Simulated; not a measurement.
# Simulated STM of Pd(110)-(3x1)-Au surface alloy

Aim: Tersoff-Hamann images and vacuum spectra of Pd(110)-(3x1)-Au surface alloy.

Method: plane-wave DFT, PBE, built-in PAW, in the first sound run; inputs show where later runs differ.

## 1. The starting structure

The cell holds 15 atoms: 14 Pd and 1 Au. Its edges and angles: a = 3.890 Å, b = 8.252 Å, c = 22.801 Å, α = 90.0°, β = 90.0°, γ = 90.0°. Vacuum lies along c.

Coordinates:

```cif
data_structure
_symmetry_space_group_name_H-M 'P 1'
_symmetry_Int_Tables_number 1
_cell_length_a 3.8900
_cell_length_b 8.2519
_cell_length_c 22.8013
_cell_angle_alpha 90.000
_cell_angle_beta 90.000
_cell_angle_gamma 90.000
_cell_volume 731.92
loop_
_atom_site_label
_atom_site_type_symbol
_atom_site_fract_x
_atom_site_fract_y
_atom_site_fract_z
_atom_site_occupancy
Pd1 Pd 0.00000 0.00000 0.37279 1
Pd2 Pd 0.00000 0.33333 0.37279 1
Pd3 Pd 0.00000 0.66667 0.37279 1
Pd4 Pd 0.50000 0.16667 0.43310 1
Pd5 Pd 0.50000 0.50000 0.43310 1
Pd6 Pd 0.50000 0.83333 0.43310 1
Pd7 Pd 0.00000 0.00000 0.49342 1
Pd8 Pd 0.00000 0.33333 0.49342 1
Pd9 Pd 0.00000 0.66667 0.49342 1
Pd10 Pd 0.50000 0.16667 0.55374 1
Pd11 Pd 0.50000 0.50000 0.55374 1
Pd12 Pd 0.50000 0.83333 0.55374 1
Pd13 Pd 0.00000 0.00000 0.61406 1
Pd14 Pd 0.00000 0.33333 0.61406 1
Au15 Au 0.00000 0.66667 0.62721 1
```

## 2. Relaxing the slab

The structure is relaxed first, because levels and dipoles at a surface follow the positions of the outer atoms.

input.yaml reads:

```yaml
crystal:
  lattice:
    - [3.89, 0.0, 0.0]
    - [0.0, 8.2519361364, 0.0]
    - [0.0, 0.0, 22.8012907576]
  atoms:
    - { symbol: Pd, position: [0.0, 0.0, 0.3727859133] }
    - { symbol: Pd, position: [0.0, 0.33333333, 0.3727859133] }
    - { symbol: Pd, position: [0.0, 0.66666667, 0.3727859133] }
    - { symbol: Pd, position: [0.5, 0.16666667, 0.4331036692] }
    - { symbol: Pd, position: [0.5, 0.5, 0.4331036692] }
    - { symbol: Pd, position: [0.5, 0.83333333, 0.4331036692] }
    - { symbol: Pd, position: [0.0, 0.0, 0.4934214251] }
    - { symbol: Pd, position: [0.0, 0.33333333, 0.4934214251] }
    - { symbol: Pd, position: [0.0, 0.66666667, 0.4934214251] }
    - { symbol: Pd, position: [0.5, 0.16666667, 0.5537391809] }
    - { symbol: Pd, position: [0.5, 0.5, 0.5537391809] }
    - { symbol: Pd, position: [0.5, 0.83333333, 0.5537391809] }
    - { symbol: Pd, position: [0.0, 0.0, 0.6140569368] }
    - { symbol: Pd, position: [0.0, 0.33333333, 0.6140569368] }
    - { symbol: Au, position: [0.0, 0.66666667, 0.6272140867] }
kpoints:
  mp_grid: { grid: [7, 4, 1] }
hamiltonian:
  xc: pbe
scf:
  occupations: { method: fermi_dirac, width: 0.1 }
  convergence: { dr2_threshold: 1.0e-08 }
efield:
  axis: 3
  dipole_correction: true
  ramp_position: 0.97
  ramp_width: 0.06
relax:
  f_tol: 0.015
  max_steps: 90
  constraints: [{ sites: [0, 1, 2, 3, 4, 5] }]
output:
  write_potential: true
  write_density: true
  volumetric_format: npy
```

The run is started by

```console
$ dft run input.yaml --threads 4 --pin off --max-ram 6144MiB --backend cpu --events-out ev --progress --plain --runs-dir out
```

Numbers of over 12 decimals in the logs are rounded to 6 here.

Output:

```text
Engine: dft, x86_64-unknown-linux-gnu
Pseudopotentials: kind: paw
Pseudopotential: Pd, paw, valence charge 18, recommended cutoff 420 eV (normal), Pd.paw
Pseudopotential: Au, paw, valence charge 19, recommended cutoff 420 eV (normal), Au.paw
Functional definition: PBE
  parameter kappa = 0.804
  parameter beta = 0.066725
  exchange = pbe_x(kappa = kappa, mu = beta*pi^2/3)
  correlation = pbe_c(beta = beta)
Crystal: 15 atoms, lattice volume = 731.922 Å³
Basis set: ecut = 420 eV, 14311 PW (Γ), exchange–correlation on 54×120×320 points (8 copies of the dense FFT grid, shifted against one another)
Bands: 163, of which v1, the nominal top of the filled ones, is band 136 counted from 1 (135 counted from 0)
Symmetry: 4 space group operations
Space group: Pmm2 (ITA 25), of the structure as read, at distance tolerance 9.0e-5 Å
k-points: 12 of 28
Non-local potential: Pd, projectors of the file, l = 0: 2, l = 1: 2, l = 2: 2, l = 3: 1
Non-local potential: Au, projectors of the file, l = 0: 3, l = 1: 2, l = 2: 2, l = 3: 1
PAW form: soft (Blöchl's): semilocal exchange-correlation on the pseudo side does not see the compensation charge
PAW one-centre angular grid: Pd, 590 points (default); XC on 64 Gauss nodes
PAW one-centre angular grid: Au, 590 points (default); XC on 64 Gauss nodes
Initial density: superposition of atomic densities (neutral atoms: chi_scale 0, normalization atom), corrected by the library's trained network
Initial wavefunctions: pseudopotential atomic-orbital guess
Functional: x = pbe(κ = 0.804, μ = 0.219515), c = pbe(β = 0.066725)
SCF iter   1: F=—  HF=-110763.631882 eV  |F-HF|=—  |Δ(HF+E_count)|=         —  Δρ=7.34e-3  dr2=2.29e0  ethr=1.77e-3  p=-0.008 e·Å  D=-1.94e-3 V/Å  ΔV_dip=0.04 eV  dr2_dipole=3.32e-1  V_vac-E_F(+/−)=4.65/4.60 eV  ⟨swp⟩=7.3  Hψ=8190  notcnv=0  defer=74
efield: sawtooth ramp at fractional position 0.9700 (set: `efield.ramp_position`, or a place that a band, a saddle search or an elastic batch's reference lends), width 0.0600; the density the first Hamiltonian is built on has a dipole p = -0.008 e·Å; the dipole correction subtracts the counter field D = -1.94e-3 V/Å, which shifts the + side's vacuum level by +0.04 eV against the − side's; the planar-averaged density in the ramp window peaks in size at 8.2e-6 e/Å³
preconditioner: auto → LDOS  [metal: Δε(μ)=0.005 eV  Ē_g=6.493 eV  σ=0.100 eV  W_gap=0.01  n_scr=168 (ndim 8)  ℏωp=16.9 eV  f_vac=0.626  D(μ)=28.80/eV (n_scr^D=242)  β→1.0]
SCF iter   2: F=—  HF=-110763.577847 eV  |F-HF|=—  |Δ(HF+E_count)|=   5.40e-2  Δρ=4.87e-3  dr2=2.45e-1  ethr=8.46e-4  p=-0.037 e·Å  D=-9.10e-3 V/Å  ΔV_dip=0.21 eV  dr2_dipole=2.57e-3  V_vac-E_F(+/−)=4.92/4.71 eV  ⟨swp⟩=2.4  Hψ=2386  notcnv=0  defer=147
SCF iter   3: F=—  HF=-110763.565013 eV  |F-HF|=—  |Δ(HF+E_count)|=   1.28e-2  Δρ=1.98e-3  dr2=1.54e-1  ethr=9.04e-5  p=-0.034 e·Å  D=-8.43e-3 V/Å  ΔV_dip=0.19 eV  dr2_dipole=1.39e-3  V_vac-E_F(+/−)=4.86/4.67 eV  ⟨swp⟩=2.0  Hψ=2891  notcnv=0  defer=147
SCF iter   4: F=—  HF=-110763.556351 eV  |F-HF|=—  |Δ(HF+E_count)|=   8.66e-3  Δρ=1.33e-3  dr2=2.78e-2  ethr=5.70e-5  p=-0.037 e·Å  D=-9.26e-3 V/Å  ΔV_dip=0.21 eV  dr2_dipole=1.60e-3  V_vac-E_F(+/−)=4.91/4.70 eV  ⟨swp⟩=2.3  Hψ=2427  notcnv=0  defer=147
SCF iter   5: F=—  HF=-110763.556600 eV  |F-HF|=—  |Δ(HF+E_count)|=   2.49e-4  Δρ=5.13e-4  dr2=6.54e-3  ethr=1.03e-5  p=-0.036 e·Å  D=-8.88e-3 V/Å  ΔV_dip=0.20 eV  dr2_dipole=4.38e-4  V_vac-E_F(+/−)=4.91/4.71 eV  ⟨swp⟩=2.0  Hψ=2464  notcnv=0  defer=147
SCF iter   6: F=—  HF=-110763.556294 eV  |F-HF|=—  |Δ(HF+E_count)|=   3.06e-4  Δρ=1.61e-4  dr2=2.85e-4  ethr=2.41e-6  p=-0.035 e·Å  D=-8.56e-3 V/Å  ΔV_dip=0.20 eV  dr2_dipole=6.93e-8  V_vac-E_F(+/−)=4.91/4.71 eV  ⟨swp⟩=2.0  Hψ=2342  notcnv=0  defer=147
SCF iter   7: F=—  HF=-110763.556389 eV  |F-HF|=—  |Δ(HF+E_count)|=   9.50e-5  Δρ=7.70e-5  dr2=9.68e-5  ethr=1.05e-7  p=-0.035 e·Å  D=-8.67e-3 V/Å  ΔV_dip=0.20 eV  dr2_dipole=2.43e-6  V_vac-E_F(+/−)=4.91/4.71 eV  ⟨swp⟩=2.0  Hψ=2798  notcnv=0  defer=143
SCF iter   8: F=—  HF=-110763.556497 eV  |F-HF|=—  |Δ(HF+E_count)|=   1.08e-4  Δρ=3.82e-5  dr2=2.27e-5  ethr=3.57e-8  p=-0.035 e·Å  D=-8.67e-3 V/Å  ΔV_dip=0.20 eV  dr2_dipole=4.40e-7  V_vac-E_F(+/−)=4.91/4.71 eV  ⟨swp⟩=1.3  Hψ=1920  notcnv=0  defer=143
SCF iter   9: F=—  HF=-110763.555827 eV  |F-HF|=—  |Δ(HF+E_count)|=   6.70e-4  Δρ=1.35e-5  dr2=2.30e-6  ethr=8.38e-9  p=-0.035 e·Å  D=-8.70e-3 V/Å  ΔV_dip=0.20 eV  dr2_dipole=5.82e-8  V_vac-E_F(+/−)=4.91/4.71 eV  ⟨swp⟩=1.7  Hψ=2284  notcnv=0  defer=143
SCF iter  10: F=—  HF=-110763.555829 eV  |F-HF|=—  |Δ(HF+E_count)|=   1.76e-6  Δρ=4.34e-6  dr2=3.22e-7  ethr=8.48e-10  p=-0.035 e·Å  D=-8.71e-3 V/Å  ΔV_dip=0.20 eV  dr2_dipole=4.78e-9  V_vac-E_F(+/−)=4.91/4.71 eV  ⟨swp⟩=2.1  Hψ=2754  notcnv=0  defer=143
SCF iter  11: F=—  HF=-110763.555830 eV  |F-HF|=—  |Δ(HF+E_count)|=   8.32e-7  Δρ=2.59e-6  dr2=8.07e-8  ethr=1.19e-10  p=-0.035 e·Å  D=-8.70e-3 V/Å  ΔV_dip=0.20 eV  dr2_dipole=3.01e-10  V_vac-E_F(+/−)=4.91/4.71 eV  ⟨swp⟩=2.0  Hψ=2759  notcnv=0  defer=143
SCF iter  12: F=—  HF=-110763.555830 eV  |F-HF|=—  |Δ(HF+E_count)|=   5.39e-8  Δρ=1.20e-6  dr2=2.45e-8  ethr=2.98e-11  p=-0.035 e·Å  D=-8.70e-3 V/Å  ΔV_dip=0.20 eV  dr2_dipole=1.04e-10  V_vac-E_F(+/−)=4.91/4.71 eV  ⟨swp⟩=2.0  Hψ=2745  notcnv=0  defer=143
SCF iter  13: F=-110763.555830 eV  HF=-110763.555830 eV  |F-HF|=1.64e-8  |Δ(HF+E_count)|=   1.56e-8  Δρ=5.89e-7  dr2=4.93e-9  ethr=3.69e-12  p=-0.035 e·Å  D=-8.70e-3 V/Å  ΔV_dip=0.20 eV  dr2_dipole=2.04e-11  V_vac-E_F(+/−)=4.91/4.71 eV  ⟨swp⟩=8.9  Hψ=11587  notcnv=0
SCF 1 converged in 13 iterations: F = -110763.555830 eV  dr2 = 4.93e-9
  greatest PAW one-centre occupation: 1.000 electrons in one spin orbital (limit 2), on the Au atom at site 14 (counted from 0), in its partial waves of l = 0
relax step   1: F+E_penalty+E_count = -110763.55582961 eV  Δ(F+E_penalty+E_count) = +0.000e0 eV  max|allowed force component| = 8.293e-1 eV/Å  Δτ_max = 0.0000 Å  (13 SCF iters, accepted)
Initial density: handed on by an earlier stage of this run
Initial wavefunctions: those handed on with the density
iter 1 solved again at ethr=4.32e-4 eV; its pass at ethr=3.10e-3 eV (dr2=1.17e0 eV) is discarded
SCF iter   1: F=—  HF=-110763.821209 eV  |F-HF|=—  |Δ(HF+E_count)|=         —  Δρ=8.21e-3  dr2=1.16e0  ethr=4.32e-4  p=-0.035 e·Å  D=-8.71e-3 V/Å  ΔV_dip=0.20 eV  dr2_dipole=2.22e-1  V_vac-E_F(+/−)=4.91/4.71 eV  ⟨swp⟩=1.0  Hψ=7622  notcnv=0  defer=133
[...]
SCF 3 converged in 11 iterations: F = -110763.747628 eV  dr2 = 1.87e-9
relax step   3: F+E_penalty+E_count = -110763.74762788 eV  Δ(F+E_penalty+E_count) = -2.872e-2 eV  max|allowed force component| = 1.847e-2 eV/Å  Δτ_max = 0.0779 Å  (11 SCF iters, accepted)
SCF iter   1: F=—  HF=-110763.748593 eV  |F-HF|=—  |Δ(HF+E_count)|=         —  Δρ=3.02e-4  dr2=5.72e-4  ethr=4.28e-6  p=-0.029 e·Å  D=-7.25e-3 V/Å  ΔV_dip=0.17 eV  dr2_dipole=1.11e-6  V_vac-E_F(+/−)=4.90/4.73 eV  ⟨swp⟩=2.6  Hψ=3443  notcnv=0  defer=142
efield: sawtooth ramp at fractional position 0.9700 (set: `efield.ramp_position`, or a place that a band, a saddle search or an elastic batch's reference lends), width 0.0600; the density the first Hamiltonian is built on has a dipole p = -0.029 e·Å; the dipole correction subtracts the counter field D = -7.25e-3 V/Å, which shifts the + side's vacuum level by +0.17 eV against the − side's; the planar-averaged density in the ramp window peaks in size at 4.0e-6 e/Å³
preconditioner: auto → LDOS  [metal: Δε(μ)=0.021 eV  Ē_g=6.564 eV  σ=0.100 eV  W_gap=0.05  n_scr=168 (ndim 8)  ℏωp=16.9 eV  f_vac=0.627  D(μ)=29.44/eV (n_scr^D=246)  β→1.0]
SCF iter   2: F=—  HF=-110763.748616 eV  |F-HF|=—  |Δ(HF+E_count)|=   2.23e-5  Δρ=2.14e-4  dr2=8.66e-4  ethr=2.11e-7  p=-0.030 e·Å  D=-7.46e-3 V/Å  ΔV_dip=0.17 eV  dr2_dipole=1.26e-4  V_vac-E_F(+/−)=4.90/4.73 eV  ⟨swp⟩=3.0  Hψ=4279  notcnv=0  defer=146
SCF iter   3: F=—  HF=-110763.748453 eV  |F-HF|=—  |Δ(HF+E_count)|=   1.63e-4  Δρ=5.75e-5  dr2=4.05e-5  ethr=2.11e-7  p=-0.029 e·Å  D=-7.19e-3 V/Å  ΔV_dip=0.16 eV  dr2_dipole=1.66e-7  V_vac-E_F(+/−)=4.89/4.73 eV  ⟨swp⟩=2.2  Hψ=2964  notcnv=0  defer=146
SCF iter   4: F=—  HF=-110763.748467 eV  |F-HF|=—  |Δ(HF+E_count)|=   1.39e-5  Δρ=3.59e-5  dr2=1.18e-5  ethr=1.49e-8  p=-0.029 e·Å  D=-7.22e-3 V/Å  ΔV_dip=0.16 eV  dr2_dipole=2.92e-8  V_vac-E_F(+/−)=4.90/4.73 eV  ⟨swp⟩=2.6  Hψ=3554  notcnv=0  defer=146
SCF iter   5: F=—  HF=-110763.747783 eV  |F-HF|=—  |Δ(HF+E_count)|=   6.84e-4  Δρ=1.12e-5  dr2=1.63e-6  ethr=4.35e-9  p=-0.029 e·Å  D=-7.23e-3 V/Å  ΔV_dip=0.16 eV  dr2_dipole=1.28e-8  V_vac-E_F(+/−)=4.90/4.73 eV  ⟨swp⟩=2.2  Hψ=2726  notcnv=0  defer=146
SCF iter   6: F=—  HF=-110763.747783 eV  |F-HF|=—  |Δ(HF+E_count)|=   2.82e-7  Δρ=6.17e-6  dr2=5.12e-7  ethr=6.02e-10  p=-0.029 e·Å  D=-7.22e-3 V/Å  ΔV_dip=0.16 eV  dr2_dipole=3.76e-9  V_vac-E_F(+/−)=4.90/4.73 eV  ⟨swp⟩=2.3  Hψ=2879  notcnv=0  defer=146
SCF iter   7: F=—  HF=-110763.747783 eV  |F-HF|=—  |Δ(HF+E_count)|=   2.40e-7  Δρ=2.13e-6  dr2=6.90e-8  ethr=1.89e-10  p=-0.029 e·Å  D=-7.22e-3 V/Å  ΔV_dip=0.16 eV  dr2_dipole=8.24e-10  V_vac-E_F(+/−)=4.90/4.73 eV  ⟨swp⟩=1.9  Hψ=2145  notcnv=0  defer=146
SCF iter   8: F=-110763.747783 eV  HF=-110763.747783 eV  |F-HF|=2.70e-8  |Δ(HF+E_count)|=   6.03e-8  Δρ=7.12e-7  dr2=9.15e-9  ethr=3.69e-12  p=-0.029 e·Å  D=-7.23e-3 V/Å  ΔV_dip=0.16 eV  dr2_dipole=3.02e-11  V_vac-E_F(+/−)=4.90/4.73 eV  ⟨swp⟩=7.8  Hψ=12979  notcnv=0
SCF 4 converged in 8 iterations: F = -110763.747783 eV  dr2 = 9.15e-9
relax step   4: F+E_penalty+E_count = -110763.74778313 eV  Δ(F+E_penalty+E_count) = -1.552e-4 eV  max|allowed force component| = 2.126e-3 eV/Å  Δτ_max = 0.0067 Å  (8 SCF iters, accepted)
NSCF: frozen V_eff on 12 k-points
the band table was solved once a step of the walk had ended and its energy, with any forces and stress, was formed, with the checks that follow a solve (9633 applications of the Hamiltonian). They found nothing against the state; the energy, forces and stress were not computed again (output.eigenvalues in the input reference)
WARN: The output density's exchange-correlation potential varies sharply where the density is thin. Do not read a vacuum level from v_tot or v_xc, or from such a field of the output density. On a cell that repeats whose density bears no net charge and no dipole along the vacuum's axis use v_es (v_loc + v_h of the components); under efield.dipole_correction with no amplitude use v_es + v_field, which holds any externa [...]
SCF converged after 8 iterations
Free energy (F): -110763.747783 eV
Harris-Foulkes:  -110763.747783 eV  (|F-HF|=2.70e-8)
Internal energy: -110762.806580 eV  (E = F + TS)
E sigma→0 (E₀):  -110763.277181 eV
Entropy (-TS):   -0.941203 eV (-62.747 meV/atom)
Fermi energy:    2.695542 eV
Dipole field:    D = -0.007221 V/Å  (p = -0.029209 e·Å, saw-weighted, corrected)
Work function:   Φ+ = 4.8956 eV   Φ− = 4.7309 eV
Levels:          The Fermi level and band energies are counted from a zero that moves with the ramp; work functions are not
--- Per-component energies (eV) ---
  E_band       = -6666.358062
  E_kinetic    = 7792.039022
  E_local      = -405803.265258  (includes V_loc(G=0)·N_el)
  E_nonlocal   = 3122.971787
  E_hartree    = 198213.371585
  E_xc         = -2578.096965
  E_vxc        = -3221.719634  (∫ρ·V_xc dr)
  E_paw        = -62215.932470  (= ΣΔE_a)
  E_vpaw       = -4982.974066  (= ΣTr[D̂ρ^β])
  E_aug_tail   = 0.004489  (compensation charges beyond the density's cutoff)
  E_efield     = 0.000105  (sawtooth field / dipole correction)
  E_vefield    = -0.170849  (∫n·V_field dr)
  E_ewald      = 150706.101126
  E_smearing   = -0.941203  (= −TS)
  E_closure    = 0.000000  (closes the sum)
  Σ components = -110763.747783   (vs F -110763.747783, Δ=0.00e0)
--- Forces (eV/Å), atoms counted from 1 ---
  atom   1  Pd     0.00000000    -0.01053934     0.29016304
  atom   2  Pd     0.00000000     0.01053934     0.29016304
  atom   3  Pd     0.00000000    -0.00000000     0.25642061
  atom   4  Pd    -0.00000000     0.00000000    -0.29320997
  atom   5  Pd    -0.00000000     0.00760934    -0.27315224
  atom   6  Pd    -0.00000000    -0.00760934    -0.27315224
  atom   7  Pd     0.00000000     0.00040826     0.00069328
  atom   8  Pd    -0.00000000    -0.00040826     0.00069328
  atom   9  Pd    -0.00000000    -0.00000000    -0.00189264
  atom  10  Pd     0.00000000     0.00000000     0.00212613
  atom  11  Pd     0.00000000    -0.00071272    -0.00041396
  atom  12  Pd    -0.00000000     0.00071272    -0.00041396
  atom  13  Pd    -0.00000000     0.00062656     0.00191868
  atom  14  Pd     0.00000000    -0.00062656     0.00191868
  atom  15  Au    -0.00000000    -0.00000000    -0.00187261
  max |Σ_I F_I| component: 1.09e-5 eV/Å
--- Band table (eV; the first three rows and the last of 12) ---
  k-point 0: bands = [... 132 lower, 2.5073, 2.5513, 2.5546, 2.5842, 2.7691, 2.8156, 2.8424, 2.8653, ... 23 higher]
  k-point 1: bands = [... 132 lower, 2.5556, 2.6417, 2.7338, 2.7407, 2.7591, 2.8973, 2.9257, 2.9537, ... 23 higher]
  k-point 2: bands = [... 132 lower, 2.5314, 2.5754, 2.7439, 2.7954, 2.8236, 2.9320, 2.9431, 3.1607, ... 23 higher]
  k-point 11: bands = [... 132 lower, 2.6059, 2.6561, 2.6832, 2.7742, 2.7774, 3.4179, 3.6892, 3.7018, ... 23 higher]
--- Relaxed structure (4 steps of the walk, 4 accepted, 0 SCFs on fresh bases) ---
  F+E_penalty+E_count = -110763.74778313 eV   max|allowed force component| = 2.126e-3 eV/Å
  atoms:
    - { symbol: Pd, position: [0.0, 1.666666671340522e-9, 0.372786] }
    - { symbol: Pd, position: [0.0, 0.333333, 0.372786] }
    - { symbol: Pd, position: [0.0, 0.666667, 0.372786] }
    - { symbol: Pd, position: [0.5, 0.166667, 0.433104] }
    - { symbol: Pd, position: [0.5, 0.500000, 0.433104] }
    - { symbol: Pd, position: [0.5, 0.833333, 0.433104] }
    - { symbol: Pd, position: [1.60383015424019e-18, 4.125164942799482e-5, 0.495069] }
    - { symbol: Pd, position: [1.6135450972682927e-18, 0.333292, 0.495069] }
    - { symbol: Pd, position: [2.0678895827923604e-18, 0.666667, 0.495540] }
    - { symbol: Pd, position: [0.5, 0.166667, 0.558685] }
    - { symbol: Pd, position: [0.5, 0.499666, 0.559365] }
    - { symbol: Pd, position: [0.5, 0.833668, 0.559365] }
    - { symbol: Pd, position: [2.1820677053238808e-18, 0.00160227, 0.616486] }
    - { symbol: Pd, position: [2.559425137918733e-18, 0.331731, 0.616486] }
    - { symbol: Au, position: [-5.300479640450574e-18, 0.666667, 0.621784] }
```

Wall time 1.9 min (4 threads of Intel Xeon Platinum 8488C (Sapphire Rapids), shared host); peak memory 2.8 GiB; 7 min of CPU time.

Step by step:

```csv
step,energy less that of the first step (eV),largest force component (eV/Å)
1,0.0000,0.8293
2,-0.1631,0.5302
3,-0.1918,0.0185
4,-0.1920,0.0021
```

Forces are held to the 4 operations that the run works with; a distortion that breaks them can't arise in this run.

The atoms that moved most (Å):

```csv
atom,dx,dy,dz,length
Pd12,0.000,0.003,0.128,0.128
Pd11,0.000,-0.003,0.128,0.128
Au15,0.000,0.000,-0.124,0.124
Pd10,0.000,0.000,0.113,0.113
Pd13,0.000,0.013,0.055,0.057
Pd14,0.000,-0.013,0.055,0.057
Pd9,0.000,0.000,0.048,0.048
Pd7,0.000,0.000,0.038,0.038
```

This step gave:

```yaml
energy_at_zero_smearing: -110763.2772 eV
work_function_upper_face: 4.896 eV
work_function_lower_face: 4.731 eV
dipole_along_the_normal: -0.02921 e·Å
step_between_the_vacuum_levels: 0.1646 eV
```

The relaxation took 4 steps and lowered the energy by 0.19 eV; the largest force on the free atoms ends at 0.0021 eV/Å.

The work function of the upper face is 4.90 eV.

[end of part 1 of 3]

[Logs are printed without paths, hosts, clocks, repeated set-up lines and the standing remarks that a program may print on its own settings, such as how far it seeks lower states.]

[Hosts, paths, dates, database ids (printed as entryN), source tags and the programs' standing remarks are cut or masked in the printed files.]
